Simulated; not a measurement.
**Simulated STM of Cu(100)-(2x1)-O, hollow site**

Aim: Tersoff-Hamann images and vacuum spectra of Cu(100)-(2x1)-O, hollow site.

Calculated with an electronic-structure code; plane-wave DFT, PBEsol, built-in PAW, in the first sound run; inputs show where later runs differ.

## 1. Set-up

The cell holds 9 atoms: 8 Cu and 1 O. Its edges and angles: a = 5.105 Å, b = 2.553 Å, c = 23.320 Å, α = 90.0°, β = 90.0°, γ = 90.0°. Vacuum lies along c.

## 2. Relaxation

The structure is relaxed first, because levels and dipoles at a surface follow the positions of the outer atoms.

Contents of input.yaml:

```yaml
crystal:
  lattice:
    - [5.1053109602, 0.0, 0.0]
    - [0.0, 2.5526554801, 0.0]
    - [0.0, 0.0, 23.3200917081]
  atoms:
    - { symbol: Cu, position: [0.25, 0.5, 0.3644925632] }
    - { symbol: Cu, position: [0.75, 0.5, 0.3644925632] }
    - { symbol: Cu, position: [0.0, 0.0, 0.441893631] }
    - { symbol: Cu, position: [0.5, 0.0, 0.441893631] }
    - { symbol: Cu, position: [0.25, 0.5, 0.5192946988] }
    - { symbol: Cu, position: [0.75, 0.5, 0.5192946988] }
    - { symbol: Cu, position: [0.0, 0.0, 0.5966957666] }
    - { symbol: Cu, position: [0.5, 0.0, 0.5966957666] }
    - { symbol: O, position: [0.25, 0.5, 0.6355074368] }
kpoints:
  mp_grid: { grid: [6, 11, 1] }
hamiltonian:
  xc: pbesol
scf:
  occupations: { method: fermi_dirac, width: 0.1 }
  convergence: { dr2_threshold: 1.0e-08 }
efield:
  axis: 3
  dipole_correction: true
  ramp_position: 0.97
  ramp_width: 0.06
relax:
  f_tol: 0.015
  max_steps: 90
  constraints: [{ sites: [0, 1, 2, 3] }]
output:
  write_potential: true
  write_density: true
  volumetric_format: npy
```

Launch:

```sh
$ dft run input.yaml --threads 4 --pin off --max-ram 6144MiB --backend cpu --events-out ev --progress --plain --runs-dir out
```

Numbers of over 12 decimals in the logs are rounded to 6 here.

The log of the run:

```text
Engine: dft, x86_64-unknown-linux-gnu
Pseudopotentials: kind: paw
Pseudopotential: Cu, paw, valence charge 19, recommended cutoff 420 eV (normal), Cu.paw
Pseudopotential: O, paw, valence charge 6, recommended cutoff 420 eV (normal), O.paw
Functional definition: PBEsol
  exchange = pbesol_x
  correlation = pbesol_c
Crystal: 9 atoms, lattice volume = 303.910 Å³
Basis set: ecut = 420 eV, 5965 PW (Γ), exchange–correlation on 72×36×320 points (8 copies of the dense FFT grid, shifted against one another)
Bands: 95, of which v1, the nominal top of the filled ones, is band 79 counted from 1 (78 counted from 0)
Symmetry: 4 space group operations
Space group: Pmm2 (ITA 25), of the structure as read, at distance tolerance 6.7e-5 Å
k-points: 24 of 66
Non-local potential: Cu, projectors of the file, l = 0: 3, l = 1: 2, l = 2: 3, l = 3: 1
Non-local potential: O, projectors of the file, l = 0: 2, l = 1: 2, l = 2: 1
PAW form: soft (Blöchl's): semilocal exchange-correlation on the pseudo side does not see the compensation charge
PAW frozen core: Cu, regenerated for the run's functional, and the local potential with it (the file was generated under x = pbe(κ = 0.804, μ = 0.219515), c = pbe(β = 0.066725))
PAW frozen core: O, regenerated for the run's functional, and the local potential with it (the file was generated under x = pbe(κ = 0.804, μ = 0.219515), c = pbe(β = 0.066725))
PAW one-centre angular grid: Cu, 590 points (default); XC on 64 Gauss nodes
PAW one-centre angular grid: O, 110 points (default); XC on 64 Gauss nodes
Initial density: superposition of atomic densities (neutral atoms: chi_scale 0, normalization atom), corrected by the library's trained network
Initial wavefunctions: pseudopotential atomic-orbital guess
Functional: x = pbesol(κ = 0.804, μ = 0.123457), c = pbesol(β = 0.046)
SCF iter   1: F=—  HF=-53266.940275 eV  |F-HF|=—  |Δ(HF+E_count)|=         —  Δρ=1.32e-2  dr2=5.01e-1  ethr=1.77e-3  p=-0.106 e·Å  D=-6.33e-2 V/Å  ΔV_dip=1.48 eV  dr2_dipole=3.97e-2  V_vac-E_F(+/−)=6.04/4.57 eV  ⟨swp⟩=8.3  Hψ=10350  notcnv=0  defer=76
efield: sawtooth ramp at fractional position 0.9700 (set: `efield.ramp_position`, or a place that a band, a saddle search or an elastic batch's reference lends), width 0.0600; the density the first Hamiltonian is built on has a dipole p = -0.106 e·Å; the dipole correction subtracts the counter field D = -6.33e-2 V/Å, which shifts the + side's vacuum level by +1.48 eV against the − side's; the planar-averaged density in the ramp window peaks in size at 4.1e-5 e/Å³
preconditioner: auto → LDOS  [metal: Δε(μ)=0.040 eV  Ē_g=8.596 eV  σ=0.100 eV  W_gap=0.10  n_scr=48 (ndim 8)  ℏωp=20.7 eV  f_vac=0.628  D(μ)=3.05/eV (n_scr^D=20)  β→1.0]
SCF iter   2: F=—  HF=-53267.287979 eV  |F-HF|=—  |Δ(HF+E_count)|=   3.48e-1  Δρ=3.09e-2  dr2=1.59e0  ethr=3.17e-4  p=-0.114 e·Å  D=-6.81e-2 V/Å  ΔV_dip=1.59 eV  dr2_dipole=9.00e-4  V_vac-E_F(+/−)=6.40/4.81 eV  ⟨swp⟩=3.0  Hψ=5620  notcnv=0  defer=147  recentre
SCF iter   3: F=—  HF=-53266.883880 eV  |F-HF|=—  |Δ(HF+E_count)|=   4.04e-1  Δρ=5.68e-3  dr2=7.00e-2  ethr=3.17e-4  p=-0.113 e·Å  D=-6.75e-2 V/Å  ΔV_dip=1.58 eV  dr2_dipole=4.08e-3  V_vac-E_F(+/−)=6.18/4.61 eV  ⟨swp⟩=2.5  Hψ=4272  notcnv=0  defer=147
SCF iter   4: F=—  HF=-53266.871278 eV  |F-HF|=—  |Δ(HF+E_count)|=   1.26e-2  Δρ=2.20e-3  dr2=2.01e-2  ethr=4.43e-5  p=-0.112 e·Å  D=-6.66e-2 V/Å  ΔV_dip=1.55 eV  dr2_dipole=2.99e-3  V_vac-E_F(+/−)=6.18/4.63 eV  ⟨swp⟩=2.6  Hψ=4108  notcnv=0  defer=153
SCF iter   5: F=—  HF=-53266.870045 eV  |F-HF|=—  |Δ(HF+E_count)|=   1.23e-3  Δρ=8.75e-4  dr2=1.49e-3  ethr=1.27e-5  p=-0.113 e·Å  D=-6.73e-2 V/Å  ΔV_dip=1.57 eV  dr2_dipole=5.55e-6  V_vac-E_F(+/−)=6.20/4.63 eV  ⟨swp⟩=2.0  Hψ=3074  notcnv=0  defer=153
SCF iter   6: F=—  HF=-53266.870291 eV  |F-HF|=—  |Δ(HF+E_count)|=   2.46e-4  Δρ=5.02e-4  dr2=6.52e-4  ethr=9.45e-7  p=-0.112 e·Å  D=-6.70e-2 V/Å  ΔV_dip=1.56 eV  dr2_dipole=9.81e-6  V_vac-E_F(+/−)=6.19/4.63 eV  ⟨swp⟩=2.0  Hψ=3113  notcnv=0  defer=153
SCF iter   7: F=—  HF=-53266.870366 eV  |F-HF|=—  |Δ(HF+E_count)|=   7.46e-5  Δρ=3.76e-4  dr2=3.79e-4  ethr=4.13e-7  p=-0.112 e·Å  D=-6.69e-2 V/Å  ΔV_dip=1.56 eV  dr2_dipole=2.30e-5  V_vac-E_F(+/−)=6.19/4.63 eV  ⟨swp⟩=1.8  Hψ=2855  notcnv=0  defer=153
SCF iter   8: F=—  HF=-53266.870367 eV  |F-HF|=—  |Δ(HF+E_count)|=   7.73e-7  Δρ=1.67e-4  dr2=9.22e-5  ethr=2.40e-7  p=-0.112 e·Å  D=-6.69e-2 V/Å  ΔV_dip=1.56 eV  dr2_dipole=9.43e-6  V_vac-E_F(+/−)=6.19/4.63 eV  ⟨swp⟩=2.1  Hψ=2798  notcnv=0  defer=153
SCF iter   9: F=—  HF=-53266.870344 eV  |F-HF|=—  |Δ(HF+E_count)|=   2.25e-5  Δρ=4.13e-5  dr2=3.20e-6  ethr=5.83e-8  p=-0.112 e·Å  D=-6.69e-2 V/Å  ΔV_dip=1.56 eV  dr2_dipole=2.21e-10  V_vac-E_F(+/−)=6.19/4.63 eV  ⟨swp⟩=2.3  Hψ=2900  notcnv=0  defer=153
SCF iter  10: F=—  HF=-53266.870443 eV  |F-HF|=—  |Δ(HF+E_count)|=   9.89e-5  Δρ=2.20e-5  dr2=1.15e-6  ethr=2.02e-9  p=-0.112 e·Å  D=-6.69e-2 V/Å  ΔV_dip=1.56 eV  dr2_dipole=8.50e-9  V_vac-E_F(+/−)=6.19/4.63 eV  ⟨swp⟩=2.5  Hψ=3708  notcnv=0  defer=153
SCF iter  11: F=—  HF=-53266.870447 eV  |F-HF|=—  |Δ(HF+E_count)|=   3.56e-6  Δρ=7.41e-6  dr2=1.10e-7  ethr=7.28e-10  p=-0.112 e·Å  D=-6.68e-2 V/Å  ΔV_dip=1.56 eV  dr2_dipole=2.79e-10  V_vac-E_F(+/−)=6.19/4.63 eV  ⟨swp⟩=2.0  Hψ=3111  notcnv=0  defer=153
SCF iter  12: F=—  HF=-53266.870449 eV  |F-HF|=—  |Δ(HF+E_count)|=   2.10e-6  Δρ=2.52e-6  dr2=1.43e-8  ethr=6.98e-11  p=-0.112 e·Å  D=-6.68e-2 V/Å  ΔV_dip=1.56 eV  dr2_dipole=2.23e-10  V_vac-E_F(+/−)=6.19/4.63 eV  ⟨swp⟩=3.2  Hψ=3852  notcnv=0  defer=153
SCF iter  13: F=-53266.870449 eV  HF=-53266.870449 eV  |F-HF|=3.90e-8  |Δ(HF+E_count)|=   1.71e-7  Δρ=1.87e-6  dr2=6.98e-9  ethr=6.33e-12  p=-0.112 e·Å  D=-6.68e-2 V/Å  ΔV_dip=1.56 eV  dr2_dipole=8.57e-11  V_vac-E_F(+/−)=6.19/4.63 eV  ⟨swp⟩=9.5  Hψ=15504  notcnv=0
SCF 1 converged in 13 iterations: F = -53266.870449 eV  dr2 = 6.98e-9
  greatest PAW one-centre occupation: 1.000 electrons in one spin orbital (limit 2), on the Cu atom at site 0 (counted from 0), in its partial waves of l = 0
relax step   1: F+E_penalty+E_count = -53266.87044896 eV  Δ(F+E_penalty+E_count) = +0.000e0 eV  max|allowed force component| = 1.013e0 eV/Å  Δτ_max = 0.0000 Å  (13 SCF iters, accepted)
Initial density: handed on by an earlier stage of this run
Initial wavefunctions: those handed on with the density
iter 1 solved again at ethr=2.93e-5 eV; its pass at ethr=3.10e-3 eV (dr2=4.62e-2 eV) is discarded
[...]
relax step   4: F+E_penalty+E_count = -53267.00952531 eV  Δ(F+E_penalty+E_count) = -2.729e-3 eV  max|allowed force component| = 3.167e-2 eV/Å  Δτ_max = 0.0275 Å  (11 SCF iters, accepted)
SCF iter   1: F=—  HF=-53267.010385 eV  |F-HF|=—  |Δ(HF+E_count)|=         —  Δρ=1.10e-3  dr2=1.54e-3  ethr=9.97e-6  p=-0.076 e·Å  D=-4.50e-2 V/Å  ΔV_dip=1.05 eV  dr2_dipole=8.42e-6  V_vac-E_F(+/−)=5.69/4.64 eV  ⟨swp⟩=3.1  Hψ=4984  notcnv=0  defer=149
efield: sawtooth ramp at fractional position 0.9700 (set: `efield.ramp_position`, or a place that a band, a saddle search or an elastic batch's reference lends), width 0.0600; the density the first Hamiltonian is built on has a dipole p = -0.076 e·Å; the dipole correction subtracts the counter field D = -4.50e-2 V/Å, which shifts the + side's vacuum level by +1.05 eV against the − side's; the planar-averaged density in the ramp window peaks in size at 2.6e-5 e/Å³
preconditioner: auto → LDOS  [metal: Δε(μ)=0.024 eV  Ē_g=8.795 eV  σ=0.100 eV  W_gap=0.06  n_scr=48 (ndim 8)  ℏωp=20.7 eV  f_vac=0.634  D(μ)=3.16/eV (n_scr^D=20)  β→1.0]
SCF iter   2: F=—  HF=-53267.009913 eV  |F-HF|=—  |Δ(HF+E_count)|=   4.72e-4  Δρ=5.39e-4  dr2=7.78e-4  ethr=9.75e-7  p=-0.073 e·Å  D=-4.36e-2 V/Å  ΔV_dip=1.02 eV  dr2_dipole=4.29e-5  V_vac-E_F(+/−)=5.65/4.64 eV  ⟨swp⟩=2.3  Hψ=4610  notcnv=0  defer=148
SCF iter   3: F=—  HF=-53267.009914 eV  |F-HF|=—  |Δ(HF+E_count)|=   9.50e-7  Δρ=6.77e-4  dr2=8.84e-4  ethr=4.92e-7  p=-0.075 e·Å  D=-4.48e-2 V/Å  ΔV_dip=1.05 eV  dr2_dipole=1.12e-5  V_vac-E_F(+/−)=5.68/4.64 eV  ⟨swp⟩=2.9  Hψ=4261  notcnv=0  defer=148
SCF iter   4: F=—  HF=-53267.009750 eV  |F-HF|=—  |Δ(HF+E_count)|=   1.63e-4  Δρ=2.33e-4  dr2=1.23e-4  ethr=4.92e-7  p=-0.075 e·Å  D=-4.47e-2 V/Å  ΔV_dip=1.04 eV  dr2_dipole=5.15e-7  V_vac-E_F(+/−)=5.68/4.64 eV  ⟨swp⟩=2.0  Hψ=3148  notcnv=0  defer=148
SCF iter   5: F=—  HF=-53267.009723 eV  |F-HF|=—  |Δ(HF+E_count)|=   2.69e-5  Δρ=1.08e-4  dr2=2.30e-5  ethr=7.76e-8  p=-0.075 e·Å  D=-4.45e-2 V/Å  ΔV_dip=1.04 eV  dr2_dipole=2.41e-7  V_vac-E_F(+/−)=5.67/4.64 eV  ⟨swp⟩=2.0  Hψ=3245  notcnv=0  defer=148
SCF iter   6: F=—  HF=-53267.009683 eV  |F-HF|=—  |Δ(HF+E_count)|=   4.00e-5  Δρ=3.11e-5  dr2=2.36e-6  ethr=1.45e-8  p=-0.075 e·Å  D=-4.44e-2 V/Å  ΔV_dip=1.04 eV  dr2_dipole=4.36e-8  V_vac-E_F(+/−)=5.67/4.64 eV  ⟨swp⟩=2.0  Hψ=3153  notcnv=0  defer=148
SCF iter   7: F=—  HF=-53267.009787 eV  |F-HF|=—  |Δ(HF+E_count)|=   1.03e-4  Δρ=1.46e-5  dr2=6.84e-7  ethr=1.49e-9  p=-0.074 e·Å  D=-4.44e-2 V/Å  ΔV_dip=1.03 eV  dr2_dipole=8.35e-8  V_vac-E_F(+/−)=5.67/4.64 eV  ⟨swp⟩=2.1  Hψ=3642  notcnv=0  defer=148
SCF iter   8: F=—  HF=-53267.009787 eV  |F-HF|=—  |Δ(HF+E_count)|=   7.13e-7  Δρ=6.66e-6  dr2=1.49e-7  ethr=4.33e-10  p=-0.074 e·Å  D=-4.43e-2 V/Å  ΔV_dip=1.03 eV  dr2_dipole=1.49e-8  V_vac-E_F(+/−)=5.67/4.64 eV  ⟨swp⟩=2.2  Hψ=2920  notcnv=0  defer=148
SCF iter   9: F=—  HF=-53267.009788 eV  |F-HF|=—  |Δ(HF+E_count)|=   2.44e-7  Δρ=3.83e-6  dr2=3.03e-8  ethr=9.43e-11  p=-0.074 e·Å  D=-4.43e-2 V/Å  ΔV_dip=1.03 eV  dr2_dipole=1.18e-10  V_vac-E_F(+/−)=5.67/4.64 eV  ⟨swp⟩=2.0  Hψ=3276  notcnv=0  defer=148
SCF iter  10: F=—  HF=-53267.009788 eV  |F-HF|=—  |Δ(HF+E_count)|=   8.34e-8  Δρ=2.22e-6  dr2=1.11e-8  ethr=6.33e-12  p=-0.074 e·Å  D=-4.43e-2 V/Å  ΔV_dip=1.03 eV  dr2_dipole=6.29e-10  V_vac-E_F(+/−)=5.67/4.64 eV  ⟨swp⟩=9.4  Hψ=15086  notcnv=0
SCF iter  11: F=-53267.009788 eV  HF=-53267.009788 eV  |F-HF|=2.38e-8  |Δ(HF+E_count)|=   4.80e-8  Δρ=1.18e-6  dr2=3.98e-9  ethr=6.33e-12  p=-0.074 e·Å  D=-4.43e-2 V/Å  ΔV_dip=1.03 eV  dr2_dipole=4.63e-10  V_vac-E_F(+/−)=5.67/4.64 eV  ⟨swp⟩=8.3  Hψ=13683  notcnv=0
SCF 5 converged in 11 iterations: F = -53267.009788 eV  dr2 = 3.98e-9
relax step   5: F+E_penalty+E_count = -53267.00978787 eV  Δ(F+E_penalty+E_count) = -2.626e-4 eV  max|allowed force component| = 1.301e-2 eV/Å  Δτ_max = 0.0130 Å  (11 SCF iters, accepted)
NSCF: frozen V_eff on 24 k-points
the band table was solved once a step of the walk had ended and its energy, with any forces and stress, was formed, with the checks that follow a solve (12665 applications of the Hamiltonian). They found nothing against the state; the energy, forces and stress were not computed again (output.eigenvalues in the input reference)
WARN: The output density's exchange-correlation potential varies sharply where the density is thin. Do not read a vacuum level from v_tot or v_xc, or from such a field of the output density. On a cell that repeats whose density bears no net charge and no dipole along the vacuum's axis use v_es (v_loc + v_h of the components); under efield.dipole_correction with no amplitude use v_es + v_field, which holds any externa [...]
SCF converged after 11 iterations
Free energy (F): -53267.009788 eV
Harris-Foulkes:  -53267.009788 eV  (|F-HF|=2.38e-8)
Internal energy: -53266.904120 eV  (E = F + TS)
E sigma→0 (E₀):  -53266.956954 eV
Entropy (-TS):   -0.105668 eV (-11.741 meV/atom)
Fermi energy:    1.895288 eV
Dipole field:    D = -0.044359 V/Å  (p = -0.074502 e·Å, saw-weighted, corrected)
Work function:   Φ+ = 5.6705 eV   Φ− = 4.6361 eV
Levels:          The Fermi level and band energies are counted from a zero that moves with the ramp; work functions are not
--- Per-component energies (eV) ---
  E_band       = -5135.905825
  E_kinetic    = 2571.576394
  E_local      = -355039.321152  (includes V_loc(G=0)·N_el)
  E_nonlocal   = 3194.767276
  E_hartree    = 174398.888630
  E_xc         = -779.808300
  E_vxc        = -1009.571163  (∫ρ·V_xc dr)
  E_paw        = -13172.535773  (= ΣΔE_a)
  E_vpaw       = -3648.647922  (= ΣTr[D̂ρ^β])
  E_aug_tail   = 0.004554  (compensation charges beyond the density's cutoff)
  E_efield     = 0.001652  (sawtooth field / dipole correction)
  E_vefield    = -2.484960  (∫n·V_field dr)
  E_ewald      = 135557.837693
  E_core_change = 1.684905  (= ΣΔE_core)
  E_smearing   = -0.105668  (= −TS)
  E_closure    = -0.000000  (closes the sum)
  Σ components = -53267.009788   (vs F -53267.009788, Δ=0.00e0)
--- Forces (eV/Å), atoms counted from 1 ---
  atom   1  Cu     0.00000000     0.00000000     0.41619685
  atom   2  Cu     0.00000000     0.00000000     0.45139168
  atom   3  Cu    -0.13019833     0.00000000    -0.42932586
  atom   4  Cu     0.13019833     0.00000000    -0.42932586
  atom   5  Cu     0.00000000     0.00000000     0.01301404
  atom   6  Cu     0.00000000     0.00000000     0.01289379
  atom   7  Cu     0.00989020     0.00000000    -0.01235674
  atom   8  Cu    -0.00989020     0.00000000    -0.01235674
  atom   9  O      0.00000000     0.00000000    -0.01006286
  max |Σ_I F_I| component: 6.83e-5 eV/Å
--- Band table (eV; the first three rows and the last of 24) ---
  k-point 0: bands = [... 75 lower, 0.5020, 0.5190, 0.6785, 1.4999, 1.6681, 1.8910, 2.0772, 2.1532, ... 12 higher]
  k-point 1: bands = [... 75 lower, 0.4938, 0.6026, 0.7468, 1.8308, 1.8327, 1.8738, 2.2313, 2.3773, ... 12 higher]
  k-point 2: bands = [... 75 lower, 0.6852, 0.8600, 0.9218, 1.4232, 2.3593, 2.3666, 3.0330, 3.2098, ... 12 higher]
  k-point 23: bands = [... 75 lower, 1.1882, 2.0132, 2.0532, 3.2393, 3.6735, 3.8874, 3.9168, 5.7797, ... 12 higher]
--- Relaxed structure (5 steps of the walk, 5 accepted, 0 SCFs on fresh bases) ---
  F+E_penalty+E_count = -53267.00978787 eV   max|allowed force component| = 1.301e-2 eV/Å
  atoms:
    - { symbol: Cu, position: [0.25, 0.5, 0.3644925632] }
    - { symbol: Cu, position: [0.750000, 0.5, 0.3644925632] }
    - { symbol: Cu, position: [0.0, 0.0, 0.441893631] }
    - { symbol: Cu, position: [0.5, 0.0, 0.441893631] }
    - { symbol: Cu, position: [0.25, 0.5, 0.514952] }
    - { symbol: Cu, position: [0.750000, 0.5, 0.518779] }
    - { symbol: Cu, position: [-0.00865375, 0.0, 0.594017] }
    - { symbol: Cu, position: [0.508654, 0.0, 0.594017] }
    - { symbol: O, position: [0.25, 0.5, 0.623072] }
```

The job ended after 68 s (4 threads of Intel Xeon at 2.60GHz (Ice Lake), shared host; peak memory 1.2 GiB).

This run has no spin polarisation, although Cu can carry a moment.

Relaxation path:

```tsv
step	energy less that of the first step (eV)	largest force component (eV/Å)
1	0.0000	1.0127
2	-0.0702	0.7212
3	-0.1363	0.0643
4	-0.1391	0.0317
5	-0.1393	0.0130
```

Forces are held to the 4 operations that the run works with; a distortion that breaks them can't arise in this run.

The atoms that moved most (Å):

```tsv
atom	dx	dy	dz	length
O9	0.000	0.000	-0.290	0.290
Cu5	0.000	0.000	-0.101	0.101
Cu8	0.044	0.000	-0.062	0.077
Cu7	-0.044	0.000	-0.062	0.077
Cu6	0.000	0.000	-0.012	0.012
```

This step gave:

* energy at zero smearing: -53266.9570 eV
* work function, upper face: 5.671 eV
* work function, lower face: 4.636 eV
* dipole along the normal: -0.07450 e·Å
* step between the vacuum levels: 1.034 eV

The relaxation took 5 steps and lowered the energy by 0.14 eV; the largest force on the free atoms ends at 0.013 eV/Å.

The work function of the upper face is 5.67 eV.

[end of part 1 of 3]

[Logs are printed without paths, hosts, clocks, repeated set-up lines and the standing remarks that a program may print on its own settings, such as how far it seeks lower states.]

[Hosts, paths, dates, database ids (printed as entryN), source tags and the programs' standing remarks are cut or masked in the printed files.]
